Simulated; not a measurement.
## 1T-ZrS2 bilayer (AB) in a perpendicular field: atoms held, field 0, start network

Plane-wave DFT, PBE-D3(BJ), built-in PAW.

A sawtooth potential applies the field, turning back in the middle of the vacuum. With the dipole correction the typed value is the field outside the slab. The induced dipole is small, so the SCF threshold is tight.

input.yaml

```yaml
crystal:
  lattice:
    - [3.6456615827, 0.0, 0.0]
    - [-1.8228307914, 3.1572355443, 0.0]
    - [0.0, 0.0, 26.8101590369]
  atoms:
    - { symbol: S, position: [0.6666666667, 0.3333333333, 0.3356936446] }
    - { symbol: Zr, position: [0.0, 0.0, 0.3901300275] }
    - { symbol: S, position: [0.3333333333, 0.6666666667, 0.4444185396] }
    - { symbol: S, position: [0.0, 0.0, 0.5555814604] }
    - { symbol: Zr, position: [0.3333333333, 0.6666666667, 0.6098699725] }
    - { symbol: S, position: [0.6666666667, 0.3333333333, 0.6643063554] }
kpoints:
  mp_grid: { grid: [18, 18, 1] }
  band_path:
    path: [[0, 0, 0], [0.5, 0, 0], [0.33333333, 0.33333333, 0], [0, 0, 0]]
    npoints: 16
hamiltonian:
  xc: pbe
  dispersion: d3bj
scf:
  occupations: { method: fermi_dirac, width: 0.02585 }
  convergence: { dr2_threshold: 1.0e-10 }
efield:
  axis: 3
  dipole_correction: true
  ramp_position: 0.97
  ramp_width: 0.06
  amplitude: 0
output:
  dos: { projected: true, e_range: [-6, 5] }
  write_potential: true
  write_density: true
  volumetric_format: npy
  elf: true
```

The run is started by

```console
$ dft run input.yaml --threads 4 --pin off --max-ram 8192MiB --backend cpu --events-out ev --progress --plain --runs-dir out
```

Before running it: what should come out for the electron's electrostatic potential energy less the Fermi level against z?

The 48 valence electrons fill 24 bands exactly, which allows a gap.

Valence density in the ca plane at fractional y = 0.000, with atoms of Zr and S within 0.2 Å of it. It is the smooth field of the valence electrons, not physical close to the nuclei.

ELF in the ca plane at fractional y = 0.000, with atoms of Zr and S within 0.2 Å of it.

This step gave:

```yaml
dipole_along_the_normal: 7.96e-6 e·Å
gap_along_the_path: 0.9325 eV
smallest_direct_gap_along_the_path: 1.649 eV
ionisation_energy_upper_face: 6.382 eV
electron_affinity_upper_face: 5.450 eV
gap_the_smaller_of_path_and_mesh: 0.9325 eV
```

Running mean over a fixed 2.5 Å (it still follows the layers) of the planar mean; the ramp of the sawtooth is left out. The electron's electrostatic potential energy less the Fermi level by z:

```tsv
z (Å)	electron's electrostatic potential energy less the Fermi level (eV)
4	5.93
5	5.93
6	5.91
7	5.44
8	1.81
9	-3.61
10	-8.54
11	-8.46
12	-3.09
13	1.47
14	0.906
15	-4.44
16	-8.63
17	-8.25
18	-2.30
19	2.68
20	5.66
21	5.92
22	5.93
23	5.93
```

The density of states has structure finer than the step of the table below, so its rows give means over 0.2 eV, whole bins alone (the curve runs from -6 to 1.86 eV). Peaks (eV: height): -3.79: 11.9, -3.66: 22.2, -3.35: 13.4, -3.02: 16.6, -2.88: 17.2, -2.44: 14.7, -1.53: 10.4.

Density of states against energy, zero at the Fermi level of the run, which the smearing sets inside the gap; means over each step:

energy (eV), density of states (states/eV a cell) and a bar:
```
     -5.0        0.0 
     -4.8        0.9 ##
     -4.6        2.4 ######
     -4.4        3.4 #########
     -4.2        5.5 ##############
     -4.0        3.9 ##########
     -3.8        7.4 ###################
     -3.6        9.7 #########################
     -3.4        6.4 #################
     -3.2        4.0 ##########
     -3.0       11.5 ##############################
     -2.8       10.2 ###########################
     -2.6        4.8 #############
     -2.4        8.8 #######################
     -2.2        4.5 ############
     -2.0        4.3 ###########
     -1.8        5.4 ##############
     -1.6        7.7 ####################
     -1.4        6.9 ##################
     -1.2        4.2 ###########
     -1.0        3.7 ##########
     -0.8        2.0 #####
     -0.6        1.6 ####
     -0.4        0.0 
     -0.2        0.0 
      0.0        0.0 
      0.2        0.0 
      0.4        0.0 
      0.6        1.1 ###
      0.8        2.0 #####
      1.0        2.9 ########
      1.2        4.4 ############
      1.4        5.2 ##############
      1.6        4.0 ##########
```

Projected DOS per atom over height of the atomic layer and energy from the Fermi level. Layers: S Zr S S Zr S from below.

Ten even steps from '0' (0.00 states/eV) to '9' (1.91 states/eV), each cell a mean:
```
070070
191191
050050
010010
000000
000000
000000
303303
505505
818818
515515
535535
845548
889988
534435
868868
335533
223322
011110
000000
000000
000000
```
Columns: height of the atomic layer (Å) from 9 to 17.8 (not evenly spaced); rows upwards: energy from the Fermi level (eV) from -5.96 to 1.78.

Electronic bands along the path, in eV, zero at the Fermi level of the run, which the smearing sets inside the gap:

```tsv
point	band 21	band 22	band 23	band 24	band 25	band 26	band 27	band 28
Γ	-0.53	-0.53	-0.45	-0.45	1.19	1.19	1.21	1.21
halfway	-1.40	-1.29	-1.03	-0.89	0.90	1.11	2.36	2.41
M	-1.75	-1.57	-1.49	-1.35	0.48	0.77	2.97	2.97
halfway	-2.23	-2.22	-1.91	-1.54	1.21	1.46	2.84	2.91
K	-2.33	-2.32	-1.88	-1.88	1.96	1.96	2.61	2.70
halfway	-2.10	-1.96	-1.01	-0.97	1.56	1.63	1.79	2.02
Γ	-0.53	-0.53	-0.45	-0.45	1.19	1.19	1.21	1.21
```

Electrostatic potential energy in the ca plane at fractional y = 0.000, with atoms of Zr and S within 0.2 Å of it. With pseudopotentials it is smooth inside the atoms' cores, unlike the true potential.

Ten even steps from '0' (-38 eV) to '9' (6 eV), each cell a mean:
```
99999999999999999999861000168999985010379999
99999999999999999999874101478999997422688899
99999999999999999999887655788999999877888888
99999999999999999999888888888899999998876778
99999999999999999998888888888899999998766677
99999999999999999998888888888899999998876678
99999999999999999999888767888999999988877788
99999999999999999999886323688999998645788889
99999999999999999999873000268999996100488999
99999999999999999999861000168999984021279999
```
Columns run along c (16.0 Å, from fractional 0.06 to 0.66 of the cell; values clipped at the 3rd and 97th percentile), rows up along a (3.6 Å). Atoms in or near the plane, at fractional coordinates: Zr at (0.39, 0.00), S at (0.56, 0.00).

Ten steps, logarithmic in the rise over the least value, from '0' (0.0 e/Å³) to '9' (3.9 e/Å³), each cell a mean:
```
00000000000000000011248999842111246766753221
00000000000000000012346898643211135677653222
00000000000000000123444565444321123555543333
00000000000000000134444333444432112334344445
00000000000000001234554333455432111222345555
00000000000000000234554333445432111233344555
00000000000000000123444444444321113444444444
00000000000000000122345777543221124666543333
00000000000000000012247999742211246777653222
00000000000000000011248999852111246746754221
```
Columns run along c (16.0 Å, from fractional 0.06 to 0.66 of the cell), rows up along a (3.6 Å). Atoms in or near the plane, at fractional coordinates: Zr at (0.39, 0.00), S at (0.56, 0.00).

Ten even steps from '0' (0.00) to '9' (0.90), each cell a mean:
```
00000000000000000000017847710000389724885200
00000000000000000012214788412210169989863112
00000000000000001246642232246641037898631125
00000000000000012578875212578862002454211137
00000000000000013678887423788874000111011237
00000000000000013578886313688873001232111137
00000000000000001367763111367751015787421136
00000000000000000134422565224420058999852123
00000000000000000001115878611100289867874111
00000000000000000000017616720000399602885200
```
Columns run along c (16.0 Å, from fractional 0.06 to 0.66 of the cell), rows up along a (3.6 Å). Atoms in or near the plane, at fractional coordinates: Zr at (0.39, 0.00), S at (0.56, 0.00).

Measured cost of this study's runs, whether or not they are used above (PBE-D3(BJ), ZrS2, 6 atoms, cutoff 420 eV), all on 4 threads of Intel Xeon at 2.50GHz (Skylake/Cascade Lake), shared host:

| run | k-mesh | runs | wall time |
| --- | --- | --- | --- |
| cell relaxation | 12×12×1 | 1 | 2.1 min |
| SCF, bands and DOS | 18×18×1 | 1 | 30 s |
| SCF and bands | 18×18×1 | 10 | 31 to 84 s each |

[Logs are printed without paths, hosts, clocks, repeated set-up lines and the standing remarks that a program may print on its own settings, such as how far it seeks lower states.]

[Hosts, paths, dates, database ids (printed as entryN), source tags and the programs' standing remarks are cut or masked in the printed files.]

[Maps of the electrostatic potential energy from the program leave out the sawtooth potential of an applied field or a dipole correction, so their vacuum need not be flat; planar profiles and work functions include it.]
